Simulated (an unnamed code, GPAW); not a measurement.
# naphthalene-2,7-dithiol between two Cu chains: relaxation, then transmission at several levels, part 2 of 4

How well does naphthalene-2,7-dithiol between two Cu chains conduct once its atoms have relaxed, and how much do cheaper levels lose?

GPAW 26.7.0 and the unnamed code; unnamed-code plane waves; relaxation of the junction with the lead ends held; PAW set soft_1 (the session's first sound run).

So far. Step 2 (Relaxation): The relaxation lowered the energy of the cell by 2.97 eV.

**3. Plane-wave reference (PBE)**

Plane waves give the reference curve, free of the bias of atom-centred orbitals.

This step: unnamed-code plane waves; Landauer transmission by layers, zero bias; PAW set soft_1 (unnamed code).

File input.yaml:

```yaml
crystal:
  lattice:
    - [18.0864763151, 0.0, 0.0]
    - [0.0, 9.5535681344, 0.0]
    - [0.0, 0.0, 33.1692358215]
  atoms:
    - { symbol: Cu, position: [0.5, 0.5, 0.0346706812] }
    - { symbol: Cu, position: [0.5, 0.5, 0.1040120435] }
    - { symbol: Cu, position: [0.5, 0.5, 0.1733534059] }
    - { symbol: Cu, position: [0.5, 0.5, 0.2426947682] }
    - { symbol: Cu, position: [0.5170904315, 0.3681434503, 0.3035057316] }
    - { symbol: Cu, position: [0.4559405188, 0.5825507927, 0.307221134] }
    - { symbol: S, position: [0.4513461199, 0.4275138287, 0.3573619259] }
    - { symbol: H, position: [0.6053688116, 0.5180712763, 0.3768694393] }
    - { symbol: C, position: [0.4991014735, 0.4657450929, 0.4036225097] }
    - { symbol: C, position: [0.5745963697, 0.5060181114, 0.4049057519] }
    - { symbol: H, position: [0.666659829, 0.5600670855, 0.4424111118] }
    - { symbol: H, position: [0.4014343714, 0.4191804298, 0.4381940602] }
    - { symbol: C, position: [0.459454748, 0.450288, 0.4391771852] }
    - { symbol: C, position: [0.6085394811, 0.5293514899, 0.4415641324] }
    - { symbol: C, position: [0.5698148759, 0.5140764103, 0.478452576] }
    - { symbol: C, position: [0.493396819, 0.4737289587, 0.4773630345] }
    - { symbol: C, position: [0.6034089407, 0.5366301974, 0.5166367417] }
    - { symbol: C, position: [0.4544298733, 0.4577165307, 0.5141598996] }
    - { symbol: H, position: [0.3964424937, 0.4263164276, 0.5133061798] }
    - { symbol: H, position: [0.6615664237, 0.567016609, 0.517676797] }
    - { symbol: C, position: [0.5642885458, 0.5216442719, 0.5519590504] }
    - { symbol: C, position: [0.4882847363, 0.4819731246, 0.5514321264] }
    - { symbol: H, position: [0.5910277167, 0.5401636624, 0.5809285789] }
    - { symbol: S, position: [0.4331611489, 0.4659564846, 0.5949570094] }
    - { symbol: Cu, position: [0.4893322831, 0.4647016802, 0.6515085504] }
    - { symbol: Cu, position: [0.5353925456, 0.3494085216, 0.7072233415] }
    - { symbol: Cu, position: [0.5, 0.5, 0.7573052318] }
    - { symbol: Cu, position: [0.5, 0.5, 0.8266465941] }
    - { symbol: Cu, position: [0.5, 0.5, 0.8959879565] }
    - { symbol: Cu, position: [0.5, 0.5, 0.9653293188] }
kpoints:
  mp_grid: { grid: [1, 1, 3] }
hamiltonian:
  xc: pbe
  pseudopotentials: { kind: paw, paw: { folder: soft_1 } }
scf:
  occupations: { method: fermi_dirac, width: 0.1 }
output:
  transmission:
    leads: [[0, 1]]
    e_range: [-2, 2]
    de: 0.025
    kmesh: [1, 1]
    reduced_basis: true
  write_potential: true
  write_density: true
  volumetric_format: npy
```

On the command line:

```console
> dft run input.yaml --threads 4 --pin off --max-ram 8192MiB --backend cpu --events-out ev --progress --plain --runs-dir out
```

Numbers of over 12 decimals in the logs are rounded to 6 here.

The log of the run:

```text
Engine: dft, aarch64-unknown-linux-gnu
Pseudopotentials: kind: paw
Pseudopotential: Cu, paw, valence charge 19, recommended cutoff 420 eV (normal), soft_1/Cu.paw
Pseudopotential: S, paw, valence charge 6, recommended cutoff 420 eV (normal), soft_1/S.paw
Pseudopotential: H, paw, valence charge 1, recommended cutoff 420 eV (normal), soft_1/H.paw
Pseudopotential: C, paw, valence charge 4, recommended cutoff 420 eV (normal), soft_1/C.paw
Functional definition: PBE
  parameter kappa = 0.804
  parameter beta = 0.066725
  exchange = pbe_x(kappa = kappa, mu = beta*pi^2/3)
  correlation = pbe_c(beta = beta)
Crystal: 30 atoms, lattice volume = 5731.325 Å³
Basis set: ecut = 420 eV, 111837 PW (Γ)
Bands: 173, of which v1, the nominal top of the filled ones, is band 143 counted from 1 (142 counted from 0)
Symmetry: 1 space group operations
Space group: P1 (ITA 1), of the structure as read, at distance tolerance 1.8e-4 Å
k-points: 2 of 3 (time reversal used)
Non-local potential: Cu, projectors of the file, l = 0: 3, l = 1: 2, l = 2: 3, l = 3: 1
Non-local potential: S, projectors of the file, l = 0: 2, l = 1: 2, l = 2: 1
Non-local potential: H, projectors of the file, l = 0: 2, l = 1: 1
Non-local potential: C, projectors of the file, l = 0: 2, l = 1: 2, l = 2: 1
PAW form: soft (Blöchl's): semilocal exchange-correlation on the pseudo side does not see the compensation charge
PAW one-centre angular grid: Cu, 590 points (default); XC on 64 Gauss nodes
PAW one-centre angular grid: S, 110 points (default); XC on 64 Gauss nodes
PAW one-centre angular grid: H, 110 points (default); XC on 64 Gauss nodes
PAW one-centre angular grid: C, 110 points (default); XC on 64 Gauss nodes
Initial density: superposition of atomic densities (neutral atoms: chi_scale 0, normalization atom)
Initial wavefunctions: pseudopotential atomic-orbital guess
Functional: x = pbe(κ = 0.804, μ = 0.219515), c = pbe(β = 0.066725)
SCF iter   1: F=—  HF=-83909.836939 eV  |F-HF|=—  |Δ(HF+E_count)|=         —  Δρ=5.16e-2  dr2=2.59e2  ethr=3.10e-3  ⟨swp⟩=10.0  Hψ=1717  notcnv=0  defer=15
preconditioner: auto → LDOS  [metal: Δε(μ)=0.029 eV  Ē_g=5.981 eV  σ=0.100 eV  W_gap=0.07  n_scr=436 (ndim 8)  ℏωp=6.6 eV  f_vac=0.848  D(μ)=39.60/eV (n_scr^D=142)  β→1.0]
SCF iter   2: F=—  HF=-83892.843442 eV  |F-HF|=—  |Δ(HF+E_count)|=    1.70e1  Δρ=2.54e-2  dr2=2.96e1  ethr=3.10e-3  ⟨swp⟩=7.5  Hψ=1013  notcnv=0  defer=20
SCF iter   3: F=—  HF=-83899.487974 eV  |F-HF|=—  |Δ(HF+E_count)|=    6.64e0  Δρ=5.49e-2  dr2=1.61e2  ethr=3.10e-3  ⟨swp⟩=4.5  Hψ=976  notcnv=0  defer=19  recentre
SCF iter   4: F=—  HF=-83888.840544 eV  |F-HF|=—  |Δ(HF+E_count)|=    1.06e1  Δρ=7.64e-3  dr2=6.07e0  ethr=3.10e-3  ⟨swp⟩=7.0  Hψ=821  notcnv=0  defer=3
SCF iter   5: F=—  HF=-83889.143608 eV  |F-HF|=—  |Δ(HF+E_count)|=   3.03e-1  Δρ=4.92e-3  dr2=2.43e0  ethr=2.12e-3  ⟨swp⟩=3.0  Hψ=604  notcnv=0  defer=26
SCF iter   6: F=—  HF=-83889.088960 eV  |F-HF|=—  |Δ(HF+E_count)|=   5.46e-2  Δρ=4.10e-3  dr2=9.08e-1  ethr=8.51e-4  ⟨swp⟩=3.0  Hψ=698  notcnv=0  defer=27
SCF iter   7: F=—  HF=-83889.058423 eV  |F-HF|=—  |Δ(HF+E_count)|=   3.05e-2  Δρ=1.13e-3  dr2=1.29e-1  ethr=3.18e-4  ⟨swp⟩=4.0  Hψ=570  notcnv=0  defer=26
SCF iter   8: F=—  HF=-83889.043452 eV  |F-HF|=—  |Δ(HF+E_count)|=   1.50e-2  Δρ=1.40e-3  dr2=1.77e-1  ethr=4.52e-5  ⟨swp⟩=2.0  Hψ=602  notcnv=0  defer=26
SCF iter   9: F=—  HF=-83889.044470 eV  |F-HF|=—  |Δ(HF+E_count)|=   1.02e-3  Δρ=9.34e-4  dr2=6.15e-2  ethr=4.52e-5  ⟨swp⟩=1.0  Hψ=398  notcnv=0  defer=26
SCF iter  10: F=—  HF=-83889.044803 eV  |F-HF|=—  |Δ(HF+E_count)|=   3.33e-4  Δρ=3.32e-4  dr2=6.15e-3  ethr=2.15e-5  ⟨swp⟩=2.0  Hψ=314  notcnv=0  defer=26
[...]
SCF iter  15: F=—  HF=-83889.046876 eV  |F-HF|=—  |Δ(HF+E_count)|=   3.28e-4  Δρ=1.66e-5  dr2=1.50e-5  ethr=1.32e-8  ⟨swp⟩=2.0  Hψ=498  notcnv=0  defer=26
SCF iter  16: F=—  HF=-83889.046938 eV  |F-HF|=—  |Δ(HF+E_count)|=   6.19e-5  Δρ=6.36e-6  dr2=2.07e-6  ethr=5.25e-9  ⟨swp⟩=2.0  Hψ=480  notcnv=0  defer=26
SCF iter  17: F=—  HF=-83889.046962 eV  |F-HF|=—  |Δ(HF+E_count)|=   2.42e-5  Δρ=4.10e-6  dr2=9.74e-7  ethr=7.23e-10  ⟨swp⟩=2.0  Hψ=492  notcnv=0  defer=26
SCF iter  18: F=—  HF=-83889.046970 eV  |F-HF|=—  |Δ(HF+E_count)|=   7.75e-6  Δρ=1.99e-6  dr2=2.69e-7  ethr=3.41e-10  ⟨swp⟩=3.0  Hψ=455  notcnv=0  defer=26
SCF iter  19: F=-83889.046974 eV  HF=-83889.046972 eV  |F-HF|=1.77e-6  |Δ(HF+E_count)|=   2.04e-6  Δρ=1.15e-6  dr2=7.41e-8  ethr=3.50e-11  ⟨swp⟩=24.0  Hψ=1610  notcnv=0
SCF 1 converged in 19 iterations: F = -83889.046974 eV  dr2 = 7.41e-8
[...]
WARN: The output density's exchange-correlation potential varies sharply where the density is thin. Do not read a vacuum level from v_tot or v_xc, or from such a field of the output density. On a cell that repeats whose density bears no net charge and no dipole along the vacuum's axis use v_es (v_loc + v_h of the components); under efield.dipole_correction with no amplitude use v_es + v_field, which holds any externa [...]
SCF converged after 19 iterations
Free energy (F): -83889.046974 eV
Harris-Foulkes:  -83889.046972 eV  (|F-HF|=1.77e-6)
Internal energy: -83888.647024 eV  (E = F + TS)
E sigma→0 (E₀):  -83888.846999 eV
Entropy (-TS):   -0.399950 eV (-13.332 meV/atom)
Fermi energy:    -4.015973 eV
--- Per-component energies (eV) ---
  E_band       = -9371.209429
  E_kinetic    = 4306.476135
  E_local      = -170865.498312  (includes V_loc(G=0)·N_el)
  E_nonlocal   = 11151.612057
  E_hartree    = 78558.779663
  E_xc         = -1483.090418
  E_vxc        = -1817.714949  (∫ρ·V_xc dr)
  E_paw        = -24142.052014  (= ΣΔE_a)
  E_vpaw       = -9263.643709  (= ΣTr[D̂ρ^β])
  E_aug_tail   = 0.005398  (compensation charges beyond the density's cutoff)
  E_ewald      = 18585.120466
  E_smearing   = -0.399950  (= −TS)
  E_closure    = 0.000000  (closes the sum)
  Σ components = -83889.046974   (vs F -83889.046974, Δ=0.00e0)
--- Band table (eV) ---
  k-point 0: bands = [... 139 lower, -4.3134, -4.2822, -4.2755, -4.2302, -3.9487, -3.2800, -2.9818, -2.3694, ... 26 higher]
  k-point 1: bands = [... 139 lower, -4.3134, -4.2817, -4.2757, -4.2380, -3.9496, -3.2776, -2.9804, -2.3715, ... 26 higher]
Error: transmission: the layers need 8.81 GiB and 7.04 GiB are left: raise the memory limit; a lower cutoff, a narrower range of energies or a smaller cross-section takes less, and so, most of all in a narrow cell, do fewer energies or wavevectors
```

Run time: 6.7 min. Hardware: 4 threads of Arm Neoverse V1, shared host; peak memory 6.3 GiB.

The column dr2 measures how far the density is from self-consistency, as an energy; F and HF (Harris–Foulkes) agree once it is small.

The run ended with an error after its SCF cycle had converged; no result of it is taken.

The program's message: “Error: transmission: the layers need 8.81 GiB and 7.04 GiB are left: raise the memory limit; a lower cutoff, a narrower range of energies or a smaller cross-section takes less, and so, most of all in …”

**4. GPAW, dzp**

The script solves lead and junction separately, takes H and S in the orbital basis, and joins semi-infinite leads through their self-energies; the dzp basis is the working standard.

This step: GPAW LCAO, PAW setups; Landauer transmission from Green's functions with principal layers (ASE), zero bias (GPAW 26.7.0).

File run.py:

```python
import json
import numpy as np
from ase import Atoms
from ase.transport.calculators import TransportCalculator
from gpaw import GPAW, FermiDirac
from gpaw.lcao.tools import get_lcao_hamiltonian
from scipy.linalg import eigh

# The junction with lead layers at both ends, along the third cell vector
device = Atoms(
    ['Cu', 'Cu', 'Cu', 'Cu', 'Cu', 'Cu', 'S', 'H', 'C', 'C', 'H', 'H', 'C', 'C', 'C', 'C', 'C', 'C', 'H', 'H', 'C', 'C', 'H', 'S', 'Cu', 'Cu', 'Cu', 'Cu', 'Cu', 'Cu'],
    positions=[
        [9.04324, 4.77678, 1.15000],
        [9.04324, 4.77678, 3.45000],
        [9.04324, 4.77678, 5.75000],
        [9.04324, 4.77678, 8.05000],
        [9.35234, 3.51708, 10.06705],
        [8.24636, 5.56544, 10.19029],
        [8.16326, 4.08428, 11.85342],
        [10.94899, 4.94943, 12.50047],
        [9.02699, 4.44953, 13.38785],
        [10.39242, 4.83428, 13.43041],
        [12.05753, 5.35064, 14.67444],
        [7.26053, 4.00467, 14.53456],
        [8.30992, 4.30186, 14.56717],
        [11.00633, 5.05720, 14.64634],
        [10.30594, 4.91126, 15.86991],
        [8.92381, 4.52580, 15.83377],
        [10.91354, 5.12673, 17.13645],
        [8.21904, 4.37283, 17.05429],
        [7.17025, 4.07284, 17.02597],
        [11.96541, 5.41703, 17.17094],
        [10.20599, 4.98356, 18.30806],
        [8.83135, 4.60456, 18.29058],
        [10.68961, 5.16049, 19.26896],
        [7.83436, 4.45155, 19.73427],
        [8.85030, 4.43956, 21.61004],
        [9.68336, 3.33810, 23.45806],
        [9.04324, 4.77678, 25.11924],
        [9.04324, 4.77678, 27.41924],
        [9.04324, 4.77678, 29.71924],
        [9.04324, 4.77678, 32.01924]],
    cell=[[18.08648, 0.0, 0.0], [0.0, 9.55357, 0.0], [0.0, 0.0, 33.16924]],
    pbc=True)

# One principal layer of the lead: the first 3 atoms of the device
lead = Atoms(
    ['Cu', 'Cu', 'Cu'],
    positions=[
        [9.04324, 4.77678, 1.15000],
        [9.04324, 4.77678, 3.45000],
        [9.04324, 4.77678, 5.75000]],
    cell=[[18.08648, 0.0, 0.0], [0.0, 9.55357, 0.0], [0.0, 0.0, 6.9]],
    pbc=True)

settings = dict(mode='lcao', basis='dzp', xc='PBE', h=0.2,
                occupations=FermiDirac(0.1), maxiter=250,
                mixer=dict(beta=0.1, nmaxold=8, weight=100.0),
                convergence=dict(density=0.0001))
energies = np.arange(-2, 2 + 1e-9, 0.025)
eta = 0.0001
n1, n2 = 1, 1
# k and -k transmit alike, so half of the mesh across the current serves
mesh = [(i, j) for i in range(n1) for j in range(n2) if (i, j) <= (-i % n1, -j % n2)]
weights = np.array([1 if (i, j) == (-i % n1, -j % n2) else 2 for i, j in mesh]) / (n1 * n2)

# [... helper functions left out ...]
fermi_lead = ground_state(lead, (1, 1, 16), 'lead.txt')
fermi_device = ground_state(device, (1, 1, 3), 'device.txt')
# [... loop over the mesh left out, but for ...]
        # Shift the lead onto the potential of the device's first layer
        shift = ((H[:, 0, 0] - H0[:, 0, 0]) / S0[0, 0]).real.mean()
# [...]
kT = 8.617333e-5 * 300
bias = [0.1, 0.2, 0.5, 1.0, 1.5, 2.0]
# [... integrals and printing left out ...]
```

On the command line:

```console
> OMP_NUM_THREADS=1 OPENBLAS_NUM_THREADS=1 python run.py
```

The log of the run:

```text
basis functions: device 366, principal layer 45
Fermi level: lead -4.1008 eV, device -3.6484 eV; lead shifted by -0.0329 eV
largest coupling past the next layer 4.59e-05 eV, largest misfit of the first layer 0.116 eV
  E-E_F (eV)   T (one spin)  [channel counts left out]
    -2.000    1.1694e-02
    -1.975    3.1149e-03
    -1.950    5.9213e-04
    -1.925    1.2805e-03
    -1.900    3.0438e-01
    -1.875    5.7241e-01
    -1.850    2.0204e-03
    -1.825    1.4846e-03
    -1.800    6.1226e-03
    -1.775    1.7622e-02
    -1.750    1.9291e-02
    -1.725    4.6343e-02
    -1.700    5.9679e-03
    -1.675    1.0261e-02
    -1.650    2.4868e-02
    -1.625    1.2600e-01
[...]
1.825    3.4699e-05
     1.850    3.5215e-05
     1.875    3.6267e-05
     1.900    3.8023e-05
     1.925    4.0743e-05
     1.950    4.4842e-05
     1.975    5.1011e-05
     2.000    6.0467e-05
conductance at 300 K: 5.4878e-05 G0 a cell; thermopower 341.7 uV/K
current from the zero-bias T(E) at 0.1 V: 0.00063501 uA
current from the zero-bias T(E) at 0.2 V: 0.0034487 uA
current from the zero-bias T(E) at 0.5 V: 0.16554 uA
current from the zero-bias T(E) at 1.0 V: 0.33498 uA
current from the zero-bias T(E) at 1.5 V: 0.40706 uA
current from the zero-bias T(E) at 2.0 V: 1.0003 uA
```

This step gave:

* conductance: 5.49e-5 G₀
* largest coupling past the next principal layer: 4.59e-5 eV
* largest misfit of the first principal layer: 0.1163 eV
* shift that aligns the lead: -0.03294 eV
* basis functions of the junction: 366
* basis functions of a principal layer: 45
* transmission at the Fermi level (one spin): 1.44e-5

One spin. Transmission, zone mean against energy, zero at the Fermi level:

```tsv
energy (eV)	transmission, zone mean
-2.000	0.0117
-1.875	0.572
-1.800	0.00612
-1.600	0.486
-1.550	0.510
-1.450	0.995
-1.400	0.835
-1.200	0.0148
-1.000	0.0351
-0.850	0.0896
-0.800	0.0139
-0.600	0.00264
-0.400	0.00379
-0.200	0.0261
0.000	1.4e-5
0.200	1.1e-4
0.400	1.1e-4
0.600	7.7e-5
0.800	3.2e-5
1.000	1.5e-4
1.200	1.6e-4
1.400	7.0e-5
1.600	4.4e-5
1.800	3.5e-5
2.000	6.0e-5
```

Not self-consistent under bias; the bias window is split evenly. Current through one cell, from the zero-bias transmission against bias:

```tsv
bias (V)	current through one cell, from the zero-bias transmission (μA)
0.100	6.4e-4
0.200	0.00345
0.500	0.166
1.000	0.335
1.500	0.407
2.000	1.00
```

Transmission of the three most open eigenchannels against energy, zero at the Fermi level:

```tsv
energy (eV)	channel 1	channel 2	channel 3
-2.000	0.0117	0	0
-1.800	0.00612	1.5e-12	0
-1.600	0.483	0.00238	1.0e-6
-1.400	0.830	0.00537	4.9e-6
-1.200	0.0116	0.00320	5.6e-6
-1.000	0.0346	5.2e-4	2.0e-6
-0.800	0.0121	0.00184	1.3e-6
-0.600	0.00262	1.2e-5	3.8e-8
-0.400	0.00376	2.8e-5	1.2e-9
-0.200	0.0260	8.0e-5	7.3e-10
0.000	1.4e-5	0	0
0.200	1.1e-4	0	0
0.400	1.1e-4	0	0
0.600	7.7e-5	0	0
0.800	3.2e-5	0	0
1.000	1.5e-4	0	0
1.200	1.6e-4	0	0
1.400	7.0e-5	0	0
```

Couplings past the next layer reach 4.6e-5 eV, small enough to drop; the matrix elements of the cell's first layer differ from the bulk lead's by up to 0.12 eV. That layer keeps its own values in the calculation, and only beyond it is the lead taken as perfect. The Fermi levels of lead and junction count from different zeros of potential, one for each periodic cell; with both set to zero, the small remaining shift is what aligns them. By hand: G = 5.49e-5 × 77.48 μS = 0.00425 μS, a resistance of 2.4e5 kΩ; at 0.1 V a linear junction would pass 4.3e-4 μA, and the integral over the bias window gives 6.4e-4 μA.

(Continued in part 3 of 4.)

[Logs are printed without paths, hosts, clocks, repeated set-up lines and the standing remarks that a program may print on its own settings, such as how far it seeks lower states.]

[Hosts, paths, dates, database ids (printed as entryN), source tags and the programs' standing remarks are cut or masked in the printed files.]
